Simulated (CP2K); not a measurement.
# Core excitations of acetamide, part 2 of 2

Wanted: line positions and strengths at the C K and O K edges of acetamide.

CP2K 2026.2; core excitations of acetamide by linear-response TDDFT with core-valence separation.

So far. Step 2 (Relaxing the start structure): The optimisation converged. Bond lengths (Å): C1–C2 1.519, C2–N3 1.372, C2–O4 1.233, C–H 1.097, N–H 1.012 to 1.014. Step 4 (GW2X correction, C K edge): Against PBEh(45%) in aug-cc-pVDZ, the leading lines move by +6.48 eV (C1, to 290.30) and +6.68 eV (C2, to 290.02).

**5. O K edge, PBEh(45%), aug-cc-pVDZ**

Level of this step: core excitations by linear-response TDDFT with core-valence separation, all-electron GAPW, PBEh(45%) (CP2K).

One atom of each bonding pattern is excited: O4 (bonded to C).

File run.inp:

```
&GLOBAL
  PROJECT mol
  RUN_TYPE ENERGY
  PRINT_LEVEL LOW
  PREFERRED_DIAG_LIBRARY SCALAPACK
&END GLOBAL
&FORCE_EVAL
  &DFT
    BASIS_SET_FILE_NAME EMSL_BASIS_SETS
    POTENTIAL_FILE_NAME POTENTIAL
    AUTO_BASIS RI_XAS MEDIUM
    CHARGE 0
    &MGRID
      CUTOFF 300
      REL_CUTOFF 50
      NGRIDS 5
    &END MGRID
    &QS
      METHOD GAPW
    &END QS
    &POISSON
      PERIODIC NONE
      PSOLVER WAVELET
    &END POISSON
    &SCF
      SCF_GUESS RESTART
      EPS_SCF 1.0E-07
      MAX_SCF 60
    &END SCF
    &XC
      &XC_FUNCTIONAL
        &HYB_GGA_XC_PBEH
          _BETA 0.45
        &END HYB_GGA_XC_PBEH
      &END XC_FUNCTIONAL
      &HF
        FRACTION 0.45
        &MEMORY
          MAX_MEMORY 3000
        &END MEMORY
      &END HF
    &END XC
    &XAS_TDP
      &DONOR_STATES
        DEFINE_EXCITED BY_INDEX
        ATOM_LIST 4
        STATE_TYPES 1s
        N_SEARCH 4
        LOCALIZE
      &END DONOR_STATES
      TAMM_DANCOFF T
      N_EXCITED 30
      GRID O 150 200
      &KERNEL
        RI_REGION 3
        &XC_FUNCTIONAL
          &HYB_GGA_XC_PBEH
            _BETA 0.45
          &END HYB_GGA_XC_PBEH
        &END XC_FUNCTIONAL
        &EXACT_EXCHANGE
          FRACTION 0.45
        &END EXACT_EXCHANGE
      &END KERNEL
    &END XAS_TDP
    &LOCALIZE
    &END LOCALIZE
  &END DFT
  &SUBSYS
    &CELL
      ABC 13 13 13
      PERIODIC NONE
    &END CELL
    &TOPOLOGY
      &CENTER_COORDINATES
      &END CENTER_COORDINATES
    &END TOPOLOGY
    &COORD
      C    -1.064768   -0.188782   -0.260850
      C     0.173567    0.048029    0.587154
      N     1.340647    0.246512   -0.106664
      O     0.143050    0.062743    1.820108
      H    -1.456831   -1.189337   -0.038045
      H    -0.886039   -0.106908   -1.340193
      H    -1.832994    0.537066    0.032654
      H     2.195379    0.380408    0.422594
      H     1.387989    0.210270   -1.116757
    &END COORD
    &KIND C
      BASIS_SET aug-cc-pVDZ
      POTENTIAL ALL
    &END KIND
    &KIND N
      BASIS_SET aug-cc-pVDZ
      POTENTIAL ALL
    &END KIND
    &KIND O
      BASIS_SET aug-cc-pVDZ
      POTENTIAL ALL
    &END KIND
    &KIND H
      BASIS_SET aug-cc-pVDZ
      POTENTIAL ALL
    &END KIND
  &END SUBSYS
&END FORCE_EVAL
```

On the command line:

```sh
OMP_NUM_THREADS=2 cp2k.psmp -i run.inp -o run.out
```

Numbers of over 12 decimals in the logs are rounded to 6 here.

Log:

```text
 [... SCF ...]
 Total energy:                                              -209.023487
 [...]
  # Start of calculations for donor state of type 1s for atom   4 of kind O
    The following localized MO(s) have been associated with the donor state(s)
    based on the overlap with the components of a minimal STO basis:
                                             Spin   MO index     overlap(sum)
                                                1          1          0.99585
    The next best overlap for spin 1 is 0.00000 for MO with index    1
    Mulliken population analysis retricted to the associated MO(s) yields:
                                                  Spin  MO index     charge
                                                     1         1      0.996
    Calculations done:
    First singlet XAS excitation energy (eV):                527.487023
  !===========================================================================!
  !     End of TDDFPT driven X-rays absorption spectroscopy calculations      !
  !===========================================================================!
 ENERGY| Total FORCE_EVAL ( QS ) energy [hartree]           -209.023487
```

Run time: 22 s. Hardware: 2 threads of Arm Neoverse N1, shared host; peak memory 1.4 GiB.

137 basis functions. The leading line of an atom is its first one with 35 % of the strongest within 2.5 eV of its lowest line over the strength cut. The first lines with a strength over 0.0015, states within 0.01 eV together:

```
            atom  energy (eV)  states  strength, one atom
O4 (bonded to C)       527.49       1              0.0360
                       531.08       1              0.0024
                       531.28       1              0.0017
                       532.61       1              0.0017
                       533.37       1              0.0027
                       533.51       1              0.0027
                       533.59       1              0.0019
```

On this uncorrected scale the thresholds (GW2X ionisation energy less its shift, from the run below) lie at O4 532.0 eV; lines above them are discretised continuum.

Broadened with Gaussians of full width 0.5 eV, alike atoms added (oscillator strength per eV; rows of zeros left out):

```
E (eV)    sum
527.00  0.005
527.25  0.036
527.50  0.067
527.75  0.031
528.00  0.004
530.25  0.001
530.50  0.001
530.75  0.002
531.00  0.005
531.25  0.007
531.50  0.005
531.75  0.002
532.00  0.001
532.25  0.001
532.50  0.003
532.75  0.004
533.00  0.004
533.25  0.010
533.50  0.014
533.75  0.008
534.00  0.007
534.25  0.007
534.50  0.008
534.75  0.010
535.00  0.010
535.25  0.007
535.50  0.015
535.75  0.029
536.00  0.022
536.25  0.021
536.50  0.014
536.75  0.005
537.00  0.002
537.25  0.001
537.50  0.004
537.75  0.006
538.00  0.004
538.25  0.004
538.50  0.005
538.75  0.004
539.00  0.013
```

**6. GW2X correction, O K edge**

Changed: GW2X switched on. The orbitals of the earlier run with this functional and basis are copied in, so most of the SCF is skipped.

Edit run.inp of step 5 so:

```diff
@@ -64,2 +64,4 @@
       &END KERNEL
+      &GW2X
+      &END GW2X
     &END XAS_TDP
```

Log:

```text
 [... SCF ...]
 Total energy:                                              -209.023487
 [...]
  # Start of calculations for donor state of type 1s for atom   4 of kind O
    The following localized MO(s) have been associated with the donor state(s)
    based on the overlap with the components of a minimal STO basis:
                                             Spin   MO index     overlap(sum)
                                                1          1          0.99585
[...]
4                        0.000138
      Final GW2X shift for this donor MO (eV):   4.779789
    Calculations done:
    First singlet XAS excitation energy (eV):                532.266812
    Ionization potentials for XPS (GW2X):                    536.790427
  !===========================================================================!
  !     End of TDDFPT driven X-rays absorption spectroscopy calculations      !
  !===========================================================================!
 ENERGY| Total FORCE_EVAL ( QS ) energy [hartree]           -207.999542
```

The job ended after 25 s (2 threads; peak memory 1.4 GiB; 40 s of CPU time).

The closing ENERGY line (-208.000 Ha) differs from the SCF total energy (-209.023 Ha); it is printed after the GW2X step and isn't used here.

Against PBEh(45%) in aug-cc-pVDZ, the leading line moves by +4.78 eV, to 532.27 eV.

```
atom  GW2X shift (eV)  core ionisation energy (eV)  leading line (eV)  term value (eV)
  O4             4.78                       536.79             532.27             4.52
```

**7. Another functional, O K edge**

Changed: functional from PBEh(45%) to PBEh(60%).

Edit run.inp of step 5 so:

```diff
@@ -25,3 +25,3 @@
     &SCF
-      SCF_GUESS RESTART
+      SCF_GUESS ATOMIC
       EPS_SCF 1.0E-07
@@ -32,3 +32,3 @@
         &HYB_GGA_XC_PBEH
-          _BETA 0.45
+          _BETA 0.60
         &END HYB_GGA_XC_PBEH
@@ -36,3 +36,3 @@
       &HF
-        FRACTION 0.45
+        FRACTION 0.6
         &MEMORY
@@ -57,3 +57,3 @@
           &HYB_GGA_XC_PBEH
-            _BETA 0.45
+            _BETA 0.60
           &END HYB_GGA_XC_PBEH
@@ -61,3 +61,3 @@
         &EXACT_EXCHANGE
-          FRACTION 0.45
+          FRACTION 0.6
         &END EXACT_EXCHANGE
```

Log:

```text
 [... SCF ...]
 Total energy:                                              -209.034559
 [...]
  # Start of calculations for donor state of type 1s for atom   4 of kind O
    The following localized MO(s) have been associated with the donor state(s)
    based on the overlap with the components of a minimal STO basis:
                                             Spin   MO index     overlap(sum)
                                                1          1          0.99641
    The next best overlap for spin 1 is 0.00000 for MO with index    1
    Mulliken population analysis retricted to the associated MO(s) yields:
                                                  Spin  MO index     charge
                                                     1         1      0.997
    Calculations done:
    First singlet XAS excitation energy (eV):                533.304608
  !===========================================================================!
  !     End of TDDFPT driven X-rays absorption spectroscopy calculations      !
  !===========================================================================!
 ENERGY| Total FORCE_EVAL ( QS ) energy [hartree]           -209.034559
```

The job ended after 87 s (2 threads; peak memory 1.4 GiB).

Against PBEh(45%) in aug-cc-pVDZ, the leading line moves by +5.81 eV, to 533.30 eV; the strength of O4's goes from 0.0360 to 0.0412. The next line of O4 over the strength cut lies 4.78 eV higher, against 3.59.

**8. GW2X on another functional, O K edge**

Changed: functional from PBEh(45%) to PBEh(60%) and GW2X switched on. The orbitals of the earlier run with this functional and basis are copied in, so most of the SCF is skipped.

Edit run.inp of step 5 so:

```diff
@@ -32,3 +32,3 @@
         &HYB_GGA_XC_PBEH
-          _BETA 0.45
+          _BETA 0.60
         &END HYB_GGA_XC_PBEH
@@ -36,3 +36,3 @@
       &HF
-        FRACTION 0.45
+        FRACTION 0.6
         &MEMORY
@@ -57,3 +57,3 @@
           &HYB_GGA_XC_PBEH
-            _BETA 0.45
+            _BETA 0.60
           &END HYB_GGA_XC_PBEH
@@ -61,5 +61,7 @@
         &EXACT_EXCHANGE
-          FRACTION 0.45
+          FRACTION 0.6
         &END EXACT_EXCHANGE
       &END KERNEL
+      &GW2X
+      &END GW2X
     &END XAS_TDP
```

Log:

```text
 [... SCF ...]
 Total energy:                                              -209.034559
 [...]
  # Start of calculations for donor state of type 1s for atom   4 of kind O
    The following localized MO(s) have been associated with the donor state(s)
    based on the overlap with the components of a minimal STO basis:
                                             Spin   MO index     overlap(sum)
                                                1          1          0.99641
[...]
4                        0.000119
      Final GW2X shift for this donor MO (eV):  -2.541432
    Calculations done:
    First singlet XAS excitation energy (eV):                530.763173
    Ionization potentials for XPS (GW2X):                    536.856454
  !===========================================================================!
  !     End of TDDFPT driven X-rays absorption spectroscopy calculations      !
  !===========================================================================!
 ENERGY| Total FORCE_EVAL ( QS ) energy [hartree]           -208.004494
```

The job ended after 25 s (2 threads; peak memory 1.4 GiB).

The closing ENERGY line (-208.004 Ha) differs from the SCF total energy (-209.035 Ha); it is printed after the GW2X step and isn't used here.

Against PBEh(45%) in aug-cc-pVDZ, the leading line moves by +3.27 eV, to 530.76 eV. The next line of O4 over the strength cut lies 4.77 eV higher, against 3.59.

```
atom  GW2X shift (eV)  core ionisation energy (eV)  leading line (eV)  term value (eV)
  O4            -2.54                       536.86             530.76             6.10
```

**9. Another basis, C K edge**

Changed: basis from aug-cc-pVDZ to 6-311G**.

File run.inp:

```
&GLOBAL
  PROJECT mol
  RUN_TYPE ENERGY
  PRINT_LEVEL LOW
  PREFERRED_DIAG_LIBRARY SCALAPACK
&END GLOBAL
&FORCE_EVAL
  &DFT
    BASIS_SET_FILE_NAME EMSL_BASIS_SETS
    POTENTIAL_FILE_NAME POTENTIAL
    AUTO_BASIS RI_XAS MEDIUM
    CHARGE 0
    &MGRID
      CUTOFF 300
      REL_CUTOFF 50
      NGRIDS 5
    &END MGRID
    &QS
      METHOD GAPW
    &END QS
    &POISSON
      PERIODIC NONE
      PSOLVER WAVELET
    &END POISSON
    &SCF
      SCF_GUESS ATOMIC
      EPS_SCF 1.0E-07
      MAX_SCF 60
    &END SCF
    &XC
      &XC_FUNCTIONAL
        &HYB_GGA_XC_PBEH
          _BETA 0.45
        &END HYB_GGA_XC_PBEH
      &END XC_FUNCTIONAL
      &HF
        FRACTION 0.45
        &MEMORY
          MAX_MEMORY 3000
        &END MEMORY
      &END HF
    &END XC
    &XAS_TDP
      &DONOR_STATES
        DEFINE_EXCITED BY_INDEX
        ATOM_LIST 1 2
        STATE_TYPES 1s 1s
        N_SEARCH 4
        LOCALIZE
      &END DONOR_STATES
      TAMM_DANCOFF T
      N_EXCITED 30
      GRID C 150 200
      &KERNEL
        RI_REGION 3
        &XC_FUNCTIONAL
          &HYB_GGA_XC_PBEH
            _BETA 0.45
          &END HYB_GGA_XC_PBEH
        &END XC_FUNCTIONAL
        &EXACT_EXCHANGE
          FRACTION 0.45
        &END EXACT_EXCHANGE
      &END KERNEL
    &END XAS_TDP
    &LOCALIZE
    &END LOCALIZE
  &END DFT
  &SUBSYS
    &CELL
      ABC 13 13 13
      PERIODIC NONE
    &END CELL
    &TOPOLOGY
      &CENTER_COORDINATES
      &END CENTER_COORDINATES
    &END TOPOLOGY
    &COORD
      C    -1.064768   -0.188782   -0.260850
      C     0.173567    0.048029    0.587154
      N     1.340647    0.246512   -0.106664
      O     0.143050    0.062743    1.820108
      H    -1.456831   -1.189337   -0.038045
      H    -0.886039   -0.106908   -1.340193
      H    -1.832994    0.537066    0.032654
      H     2.195379    0.380408    0.422594
      H     1.387989    0.210270   -1.116757
    &END COORD
    &KIND C
      BASIS_SET 6-311G**
      POTENTIAL ALL
    &END KIND
    &KIND N
      BASIS_SET 6-311G**
      POTENTIAL ALL
    &END KIND
    &KIND O
      BASIS_SET 6-311G**
      POTENTIAL ALL
    &END KIND
    &KIND H
      BASIS_SET 6-311G**
      POTENTIAL ALL
    &END KIND
  &END SUBSYS
&END FORCE_EVAL
```

Log:

```text
 [... SCF ...]
 Total energy:                                              -209.045067
 [...]
  # Start of calculations for donor state of type 1s for atom   1 of kind C
    The following localized MO(s) have been associated with the donor state(s)
    based on the overlap with the components of a minimal STO basis:
                                             Spin   MO index     overlap(sum)
                                                1          4          0.99980
[...]
Mulliken population analysis retricted to the associated MO(s) yields:
                                                  Spin  MO index     charge
                                                     1         3      1.000
    Calculations done:
    First singlet XAS excitation energy (eV):                283.177386
  !===========================================================================!
  !     End of TDDFPT driven X-rays absorption spectroscopy calculations      !
  !===========================================================================!
 ENERGY| Total FORCE_EVAL ( QS ) energy [hartree]           -209.045067
```

Elapsed: 68 s, on 2 threads; peak memory 1.2 GiB; 1.8 min of CPU time.

Against PBEh(45%) in aug-cc-pVDZ, the leading line moves by -0.16 eV, to 283.18 eV. For C1 the rule picks another line of the list in the two runs, so no shift is given. The next line of C2 over the strength cut lies 4.48 eV higher, against 4.65.

```
                     atom  energy (eV)  states  strength, one atom
 C1 (bonded to C and 3 H)       283.75       1              0.0046
                                284.15       1              0.0151
                                284.87       1              0.0330
                                285.78       1              0.0401
C2 (bonded to C, N and O)       283.18       1              0.0782
                                287.66       1              0.0019
                                288.80       1              0.0070
                                289.10       1              0.0054
```

**10. The C K edge level by level**

```
           level  exact exchange (%)  C1 (eV)  C2 (eV)
       PBEh(45%)                  45   283.82   283.34
PBEh(45%) + GW2X                  45   290.30   290.02
```

Leading lines.

**11. The O K edge level by level**

```
           level  exact exchange (%)  O4 (eV)
       PBEh(45%)                  45   527.49
       PBEh(60%)                  60   533.30
PBEh(45%) + GW2X                  45   532.27
PBEh(60%) + GW2X                  60   530.76
```

Leading lines.

**12. Summary of results**

| Item | Value |
| --- | --- |
| C 1s ionisation energy, PBEh(45%) + GW2X | C1 292.66 and C2 295.72 eV |
| O 1s ionisation energy, PBEh(45%) + GW2X | O4 536.79 eV |
| C K edge, leading lines, PBEh(45%) + GW2X | C1 290.30 eV and C2 290.02 eV |
| O K edge, leading lines, PBEh(45%) + GW2X | O4 532.27 eV |

What this shows: At PBEh(45%) + GW2X the leading lines run from C2 (bonded to C, N and O) to C1 (bonded to C and 3 H) over 0.28 eV. With GW2X the ionisation energy of O4 follows the functional less (536.79 and 536.86 eV) than the term value does (4.52 and 6.10 eV). At the O K edge the leading line of O4 moves from 527.5 eV (PBEh(45%)) to 533.3 eV (PBEh(60%)); with GW2X it lies at 532.3 eV (PBEh(45%)) and 530.8 eV (PBEh(60%)). Lines are vertical, at one geometry, with no vibrational structure. GW2X ionisation energies and lines can be off by 1 to 2 eV either way, and a good line position may hide errors that cancel. These values hold no scalar relativity, about 0.1 eV for C 1s. Rydberg lines, and the discretised continuum above threshold, depend on the basis and the box.

[Banner, clock and machine lines of the logs are left out without a mark of their own.]

[Logs are printed without paths, hosts, clocks, repeated set-up lines and the standing remarks that a program may print on its own settings, such as how far it seeks lower states.]

[Hosts, paths, dates, database ids (printed as entryN), source tags and the programs' standing remarks are cut or masked in the printed files.]
